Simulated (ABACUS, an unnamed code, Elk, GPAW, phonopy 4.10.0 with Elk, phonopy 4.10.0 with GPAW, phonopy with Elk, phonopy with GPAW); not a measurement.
## KZr (Pm-3m): frozen phonons in the unit cell

Aim: the zone-centre modes of KZr (Pm-3m) from the forces on displaced atoms, in more than one program.

Calculated with GPAW 26.7.0; DFT LDA, scalar-relativistic, plane waves, GPAW PAW setups (first level).

Most raw output is cut from this account.

The structure was built from a prototype and need not be the compound's stable phase.

## Step 1: The starting structure

Symmetry: Pm-3m, No. 221, cubic system. Conventional cell: a = 4.490 Å, b = 4.490 Å, c = 4.490 Å, α = 90.00°, β = 90.00°, γ = 90.00°. Nearest to K lie 8 Zr at 3.89 Å. Zr has 8 K at 3.89 Å nearest. Farther neighbours are not listed.

## Step 2: A first look

A cheap run with smearing and empty bands tells whether the crystal has a gap, which sets the smearing width and the k meshes later on.

This step: DFT PBEsol, scalar-relativistic, plane waves, PAW; PAW set soft_1 (unnamed code).

Contents of input.yaml:

```yaml
crystal:
  lattice:
    - [4.49026703, 0.0, 0.0]
    - [0.0, 4.49026703, 0.0]
    - [0.0, 0.0, 4.49026703]
  atoms:
    - { symbol: K, position: [0.0, 0.0, 0.0] }
    - { symbol: Zr, position: [0.5, 0.5, 0.5] }
kpoints:
  mp_grid: { grid: [4, 4, 4] }
hamiltonian:
  xc: pbesol
  pseudopotentials: { kind: paw, paw: { folder: soft_1 }, xc_functional: pbe }
scf:
  occupations: { method: gaussian, width: 0.1 }
output:
  forces: true
  stress: true
  eigenvalues: true
```

Started as:

```
> dft run input.yaml --threads 2 --pin off --max-ram 5120MiB --backend cpu --events-out ev --progress --plain --runs-dir out
```

The job ended after 0.56 s (2 threads of AMD EPYC 7B13 (Zen 3), shared host; peak memory 0.35 GiB).

Numbers from this step:

* pressure: -4.388 GPa
* volume per atom: 45.27 Å³
* gap on the k-mesh: 0 eV

No gap opens on this mesh, so smearing is kept; the start stands at -4.4 GPa.

## Step 3: The level's own cell, ABACUS PBEsol

A level has its own equilibrium cell, which is sought here; levels that aren't relaxed below take the first one's cell. Plane waves with PseudoDojo NC potentials: the basis doesn't move with the atoms and converges with the cutoff.

This step: DFT PBEsol, scalar-relativistic, plane waves, PseudoDojo norm-conserving pseudopotentials (ABACUS 3.10.1).

Contents of relax.py:

```python
import os
import numpy as np
from ase.io import read, write
import re
import subprocess
from ase.calculators.calculator import Calculator, all_changes
from ase.data import atomic_masses, atomic_numbers
from ase.units import Bohr, GPa
from ase.constraints import FixSymmetry
from ase.optimize import BFGS
from ase.filters import FrechetCellFilter

INPUT = """INPUT_PARAMETERS
calculation scf
basis_type pw
dft_functional pbesol
ecutwfc 77.0
pseudo_dir ../pseudo
smearing_method fd
smearing_sigma 0.00735
scf_thr 1e-10
scf_nmax 200
mixing_type broyden
mixing_beta 0.5
symmetry 1
cal_force 1
cal_stress 1
"""
KPT = "K_POINTS\n0\nGamma\n10 10 10 0 0 0\n"


class Abacus(Calculator):
    implemented_properties = ['energy', 'free_energy', 'forces', 'stress']

    def calculate(self, atoms=None, properties=None, system_changes=all_changes):
        super().calculate(atoms, properties, system_changes)
        a, d = self.atoms, self.directory
        elements = list(dict.fromkeys(a.symbols))
        stru = 'ATOMIC_SPECIES\n' + ''.join(f'{e} {atomic_masses[atomic_numbers[e]]:.4f} {e}.upf\n' for e in elements)
        stru += f'\nLATTICE_CONSTANT\n{1 / Bohr:.10f}\n\nLATTICE_VECTORS\n' + ''.join('%.10f %.10f %.10f\n' % tuple(v) for v in a.cell)
        stru += '\nATOMIC_POSITIONS\nDirect\n'
        for e in elements:
            x = a.get_scaled_positions(wrap=False)[a.symbols == e]
            stru += f'\n{e}\n0.0\n{len(x)}\n' + ''.join('%.10f %.10f %.10f 1 1 1\n' % tuple(v) for v in x)
        os.makedirs(d, exist_ok=True)
        for name, text in (('INPUT', INPUT), ('KPT', KPT), ('STRU', stru)):
            open(f'{d}/{name}', 'w').write(text)
        subprocess.run('abacus > abacus.out', shell=True, cwd=d, check=True)
        log = open(f'{d}/OUT.ABACUS/running_scf.log').read()
        if 'convergence has not been achieved' in log:
            raise RuntimeError('SCF not converged')
        rows = lambda head, n, k: np.array([l.split()[-3:] for l in log.split(head)[-1].split('\n') if len(l.split()) == k and re.search(r'\d\.\d', l)][:n], float)
        self.results['energy'] = self.results['free_energy'] = float(re.findall(r'!FINAL_ETOT_IS\s+(\S+)', log)[-1])
        self.results['forces'] = rows('TOTAL-FORCE (eV/Angstrom)', len(a), 4)
        if 'TOTAL-STRESS' in log:
            self.results['stress'] = -rows('TOTAL-STRESS (KBAR)', 3, 3).flat[[0, 4, 8, 5, 2, 1]] * 0.1 * GPa


def calculator(label):
    return Abacus(directory=label)

atoms = read('POSCAR')
atoms.set_constraint(FixSymmetry(atoms, symprec=1e-3))
atoms.calc = calculator('relax')
opt = BFGS(FrechetCellFilter(atoms), trajectory='relax.traj')
if not opt.run(fmax=0.002, steps=80):
    raise RuntimeError('relaxation not converged')
print('cell', atoms.cell.cellpar().round(4), 'volume per atom', round(atoms.get_volume() / len(atoms), 4))
```

Contents of POSCAR:

```
K  Zr
 1.0000000000000000
     4.4902670300000000    0.0000000000000000    0.0000000000000000
     0.0000000000000000    4.4902670300000000    0.0000000000000000
     0.0000000000000000    0.0000000000000000    4.4902670300000000
 K   Zr 
   1   1
Direct
  0.0000000000000000  0.0000000000000000  0.0000000000000000
  0.5000000000000000  0.5000000000000000  0.5000000000000000
```

Started as:

```
> OMP_NUM_THREADS=2 python relax.py
```

The run was cut off at its time limit.

The time allotted to this level ran out, so this level gives no phonons.

## Step 4: Relaxing the cell, GPAW LDA

A level has its own equilibrium cell, which is sought here; levels that aren't relaxed below take the first one's cell. Plane waves don't move with the atoms and converge with the cutoff; the PAW setups add fixed atomic parts.

This step: DFT LDA, scalar-relativistic, plane waves, GPAW PAW setups (GPAW 26.7.0).

Contents of relax.py:

```python
import os
import numpy as np
from ase.io import read, write
from gpaw import GPAW, PW, FermiDirac
from ase.constraints import FixSymmetry
from ase.optimize import BFGS
from ase.filters import FrechetCellFilter

def calculator(label):
    return GPAW(mode=PW(650), xc='LDA', kpts={'size': (10, 10, 10), 'gamma': True}, occupations=FermiDirac(0.1),
                convergence={'forces': 1e-4, 'density': 1e-7}, maxiter=200, txt=label + '.txt')

atoms = read('POSCAR')
atoms.set_constraint(FixSymmetry(atoms, symprec=1e-3))
atoms.calc = calculator('relax')
opt = BFGS(FrechetCellFilter(atoms), trajectory='relax.traj')
if not opt.run(fmax=0.002, steps=80):
    raise RuntimeError('relaxation not converged')
print('cell', atoms.cell.cellpar().round(4), 'volume per atom', round(atoms.get_volume() / len(atoms), 4))
```

POSCAR is that of step 3.

Started as:

```
> mpirun -n 2 gpaw python relax.py
```

Step by step:

| step | energy less that of the first step (eV) | volume (Å³) |
| --- | --- | --- |
| 1 | 0.0000 | 90.53 |
| 2 | -0.0869 | 87.78 |
| 3 | -0.6799 | 65.03 |
| 4 | -0.7130 | 55.37 |
| 5 | -0.7306 | 58.93 |
| 6 | -0.7307 | 58.63 |

| cell as run | before | after | change |
| --- | --- | --- | --- |
| a (Å) | 4.490 | 3.885 | -13.5 % |
| b (Å) | 4.490 | 3.885 | -13.5 % |
| c (Å) | 4.490 | 3.885 | -13.5 % |
| volume (Å³/atom) | 45.27 | 29.32 | -35.2 % |

The relaxed structure:

```cif
data_structure
_symmetry_space_group_name_H-M 'P 1'
_symmetry_Int_Tables_number 1
_cell_length_a 3.8849
_cell_length_b 3.8849
_cell_length_c 3.8849
_cell_angle_alpha 90.000
_cell_angle_beta 90.000
_cell_angle_gamma 90.000
_cell_volume 58.63
loop_
_atom_site_label
_atom_site_type_symbol
_atom_site_fract_x
_atom_site_fract_y
_atom_site_fract_z
_atom_site_occupancy
K1 K 0.00000 0.00000 0.00000 1
Zr2 Zr 0.50000 0.50000 0.50000 1
```

Worked out from the results:

| Quantity | Value |
| --- | --- |
| volume per atom | 29.32 Å³ |

The cutoff is raised for this step, since the stress converges more slowly than the forces and a low one would shrink the cell.

## Step 5: Forces on displaced atoms, GPAW LDA (own cell)

At the zone centre all cells move alike, so single atoms of the unit cell are moved, by 0.01 Å along the few directions that symmetry leaves unlike.

Contents of forces.py:

```python
import os
import numpy as np
from ase.io import read, write
from gpaw import GPAW, PW, FermiDirac
from glob import glob
from ase.parallel import parprint, world

def calculator(label):
    return GPAW(mode=PW(500), xc='LDA', kpts={'size': (10, 10, 10), 'gamma': True}, occupations=FermiDirac(0.1),
                convergence={'forces': 1e-4, 'density': 1e-7}, maxiter=200, txt=label + '.txt')

forces = []
for name in sorted(glob('POSCAR-*')):
    atoms = read(name, format='vasp')
    atoms.calc = calculator(name.replace('POSCAR', 'disp'))
    forces.append(atoms.get_forces())
    parprint(name, 'energy', round(atoms.get_potential_energy(), 6), 'eV  largest force', round(float(abs(forces[-1]).max()), 5), 'eV/A', flush=True)
if world.rank == 0:
    np.save('forces.npy', np.array(forces))
```

Contents of POSCAR:

```
K  Zr
 1.0000000000000000
     3.8848966999999996    0.0000000000000000    0.0000000000000000
     0.0000000000000000    3.8848966999999996    0.0000000000000000
     0.0000000000000000    0.0000000000000000    3.8848966999999996
 K   Zr 
   1   1
Direct
  0.0000000000000000  0.0000000000000000  0.0000000000000000
  0.4999999999999999  0.4999999999999999  0.4999999999999999
```

Contents of displace.py:

```python
import phonopy
from phonopy.interface.calculator import read_crystal_structure, write_supercells_with_displacements

cell, info = read_crystal_structure('POSCAR', interface_mode='vasp')
ph = phonopy.Phonopy(cell, supercell_matrix=[1, 1, 1], primitive_matrix='P')
ph.generate_displacements(distance=0.01)
write_supercells_with_displacements('vasp', ph.supercell, ph.supercells_with_displacements)
ph.save('phonopy_disp.yaml')
print(len(ph.supercells_with_displacements), 'displaced supercells of', len(ph.supercell), 'atoms')
```

Started as:

```
> python displace.py
> mpirun -n 2 gpaw python forces.py
```

Numbers from this step:

| Quantity | Value |
| --- | --- |
| net force left over, by displaced cell | 0, 0 eV/Å |

The largest force component is 0.023 eV/Å.

## Step 6: From forces to phonons, GPAW LDA (own cell)

Forces over shifts give the constants, symmetry fills in the rest, and the drift of the forces is removed so that the acoustic modes vanish at Γ.

Contents of phonons.py:

```python
import numpy as np
import phonopy

ph = phonopy.load('phonopy_disp.yaml', produce_fc=False, is_nac=False)
f = np.load('forces.npy')
ph.forces = f - f.mean(axis=1, keepdims=True)
ph.produce_force_constants()
ph.symmetrize_force_constants()
ph.run_qpoints([[0, 0, 0]])
print('THz', np.round(ph.qpoints.frequencies[0], 3))
ph.set_irreps([0, 0, 0], degeneracy_tolerance=0.05)
ph.show_irreps()
```

Started as:

```
> python phonons.py
```

Worked out from the results:

| Item | Value |
| --- | --- |
| highest optical zone-centre mode (no LO-TO term) | 150.8 cm⁻¹ |
| lowest optical zone-centre mode | 150.8 cm⁻¹ |

No LO-TO term; unit eigenvectors of the mass-weighted matrix. Modes at Γ, with each element's share of the kinetic energy:

| mode | frequency (cm⁻¹) | symmetry | K % | Zr % |
| --- | --- | --- | --- | --- |
| 1 | 0.0 | T1u | 30 | 70 |
| 2 | 0.0 | T1u | 30 | 70 |
| 3 | 0.0 | T1u | 30 | 70 |
| 4 | 150.8 | T1u | 70 | 30 |
| 5 | 150.8 | T1u | 70 | 30 |
| 6 | 150.8 | T1u | 70 | 30 |

Displacements in mode 5 (150.8 cm⁻¹), the largest set to 1:
```
K1   0.00  0.00  1.00
Zr2  0.00  0.00 -0.43
```

The lowest optical mode at Γ lies at 151 cm⁻¹.

## Step 7: Displaced cells, Elk PBEsol

An all-electron basis needs no pseudopotential; its forces carry a basis error. Each shift is made both ways, which removes forces left at rest.

This step: DFT PBEsol, all-electron LAPW, scalar-relativistic valence (Elk 11.2.3 (patched)).

Contents of forces.py:

```python
import os
import numpy as np
from ase.io import read, write
from ase.calculators.elk import ELK, ElkProfile
from glob import glob

def calculator(label):
    return ELK(profile=ElkProfile(command='elk', sppath=os.path.abspath('species') + '/'), directory=label, tasks=[0], xctype=22, ngridk=np.array((12, 12, 12)),
               rgkmax=7.5, gmaxvr=14.0, lmaxo=8, lmaxapw=10, stype=3, swidth=0.00367, epspot=1e-8, epsengy=1e-6, maxscl=200, mixtype=3, nempty=6)

forces = []
for name in sorted(glob('POSCAR-*')):
    atoms = read(name, format='vasp')
    atoms.calc = calculator(name.replace('POSCAR', 'disp'))
    forces.append(atoms.get_forces())
    print(name, 'energy', round(atoms.get_potential_energy(), 6), 'eV  largest force', round(float(abs(forces[-1]).max()), 5), 'eV/A', flush=True)
np.save('forces.npy', np.array(forces))
```

POSCAR is that of step 5.

Edit displace.py of step 5 so:

```diff
@@ -5,3 +5,3 @@
 ph = phonopy.Phonopy(cell, supercell_matrix=[1, 1, 1], primitive_matrix='P')
-ph.generate_displacements(distance=0.01)
+ph.generate_displacements(distance=0.03, is_plusminus=True)
 write_supercells_with_displacements('vasp', ph.supercell, ph.supercells_with_displacements)
```

Started as:

```
> python displace.py
> OMP_NUM_THREADS=2 python forces.py
```

Numbers from this step:

```
net force left over, by displaced cell : 0, 0, 0, 0 eV/Å
```

The largest force component is 0.075 eV/Å.

## Step 8: Force constants by phonopy, Elk PBEsol

phonons.py is that of step 6.

Started as:

```
> python phonons.py
```

Numbers from this step:

```
highest optical zone-centre mode (no LO-TO term) : 156.8 cm⁻¹
lowest optical zone-centre mode                  : 156.8 cm⁻¹
```

No LO-TO term; unit eigenvectors of the mass-weighted matrix. The modes at Γ (shares of kinetic energy by element, %):

| mode | frequency (cm⁻¹) | symmetry | K % | Zr % |
| --- | --- | --- | --- | --- |
| 1 | 0.0 | T1u | 30 | 70 |
| 2 | 0.0 | T1u | 30 | 70 |
| 3 | 0.0 | T1u | 30 | 70 |
| 4 | 156.8 | T1u | 70 | 30 |
| 5 | 156.8 | T1u | 70 | 30 |
| 6 | 156.8 | T1u | 70 | 30 |

The highest optical mode goes from 151 cm⁻¹ in the first level to 157 cm⁻¹ in the same cell, which was relaxed with LDA and not with PBEsol.

## Step 9: The two compared: GPAW LDA 500 (own cell) and Elk PBEsol

Both runs label their modes, so like is set beside like.

Worked out from the results:

```
root-mean-square difference : 6.03 cm⁻¹
largest difference          : 6.03 cm⁻¹
```

Optical modes, paired by symmetry label. Frequencies side by side, by row:

| q (reciprocal lattice) | mode | GPAW LDA 500 (own cell) (cm⁻¹) | Elk PBEsol (cm⁻¹) |
| --- | --- | --- | --- |
| 0 0 0 | 4 | 150.8 | 156.8 |
| 0 0 0 | 5 | 150.8 | 156.8 |
| 0 0 0 | 6 | 150.8 | 156.8 |

The largest difference on the solved modes is 6.0 cm⁻¹, 4.0 % of the first level's highest frequency, on a mode that goes from 151 to 157 cm⁻¹.

## Step 10: Forces on displaced atoms: a cutoff far too low

One setting is spoiled on purpose, to see what the program and the frequencies make of it.

This step: DFT LDA, scalar-relativistic, plane waves, GPAW PAW setups (GPAW 26.7.0).

Contents of forces.py:

```python
import os
import numpy as np
from ase.io import read, write
from gpaw import GPAW, PW, FermiDirac
from glob import glob
from ase.parallel import parprint, world

def calculator(label):
    return GPAW(mode=PW(120), xc='LDA', kpts={'size': (12, 12, 12), 'gamma': True}, occupations=FermiDirac(0.1),
                convergence={'forces': 1e-4, 'density': 1e-7}, maxiter=200, txt=label + '.txt')

forces = []
for name in sorted(glob('POSCAR-*')):
    atoms = read(name, format='vasp')
    atoms.calc = calculator(name.replace('POSCAR', 'disp'))
    forces.append(atoms.get_forces())
    parprint(name, 'energy', round(atoms.get_potential_energy(), 6), 'eV  largest force', round(float(abs(forces[-1]).max()), 5), 'eV/A', flush=True)
if world.rank == 0:
    np.save('forces.npy', np.array(forces))
```

POSCAR is that of step 7.

Edit displace.py of step 7 so:

```diff
@@ -5,3 +5,3 @@
 ph = phonopy.Phonopy(cell, supercell_matrix=[1, 1, 1], primitive_matrix='P')
-ph.generate_displacements(distance=0.03, is_plusminus=True)
+ph.generate_displacements(distance=0.01)
 write_supercells_with_displacements('vasp', ph.supercell, ph.supercells_with_displacements)
```

Started as:

```
> python displace.py
> mpirun -n 2 gpaw python forces.py
```

The program raised no error, yet the settings are not those of a careful run.

The fault: a cutoff far too low.

The basis can't describe the potentials; the cutoff belongs at or above the value recommended for the files.

## Step 11: From forces to phonons: a cutoff far too low

phonons.py is that of step 8.

Started as:

```
> python phonons.py
```

The program raised no error, yet the settings are not those of a careful run.

The fault: a cutoff far too low; the solved modes run from 146 to 146 cm⁻¹, where the sound run of this level has 151 to 151 cm⁻¹.

The basis can't describe the potentials; the cutoff belongs at or above the value recommended for the files.

## Step 12: The ladder

Results are set side by side.

Optical modes at the zone centre, no LO-TO term. Levels:

| level | volume (Å³/atom) | highest (cm⁻¹) | median (cm⁻¹) | lowest optical (cm⁻¹) | imaginary modes |
| --- | --- | --- | --- | --- | --- |
| GPAW LDA 500 (own cell) | 29.32 | 150.8 | 150.8 | 150.8 | 0 |
| Elk PBEsol | 29.32 | 156.8 | 156.8 | 156.8 | 0 |

The highest mode spans 150.8 to 156.8 cm⁻¹ over the rows.

## Step 13: Outcome

```
space group after relaxation                                   : Pm-3m
highest and lowest optical mode, GPAW LDA 500 (own cell)       : 151 and 151 cm⁻¹
highest and lowest optical mode, Elk PBEsol                    : 157 and 157 cm⁻¹
highest optical zone-centre mode (no LO-TO term) (first level) : 150.8 cm⁻¹
```

With GPAW LDA the optical modes of KZr at the zone centre lie at 151 cm⁻¹, so it is stable at Γ. In the first level's cell, Elk PBEsol misses GPAW LDA 500 by 4.0 % of its highest frequency (root mean square). Elk is the one all-electron program here; GPAW LDA 500 (own cell) comes nearest to it, within 4.0 %. The levels ran on unlike k meshes (10×10×10 and 12×12×12), which enters the differences in a metal. No phonons were obtained from ABACUS PBEsol. No row of the table has an imaginary mode at the zone centre; other wavevectors were not solved. These are harmonic frequencies at zero temperature: anharmonic shifts and linewidths and thermal expansion are left out. In a metal the frequencies hang on the k mesh and the smearing, most of all near Kohn anomalies. The runs are without spin polarisation, although the cell has an odd electron count or an open d or f shell, so a magnetic state was not tested. The unnamed code's run uses PAW files made for PBE under another functional. The structure is a hypothetical one, built on a prototype. The electrons are smeared by 0.1 eV in the forces, which acts like an electron temperature; in a metal or semimetal, modes can move by several per cent with it and with the k mesh.

[Host names and launcher messages were left out of these logs when they were recorded.]

[Logs are printed without paths, hosts, clocks, repeated set-up lines and the standing remarks that a program may print on its own settings, such as how far it seeks lower states.]

[Hosts, paths, dates, database ids (printed as entryN), source tags and the programs' standing remarks are cut or masked in the printed files.]
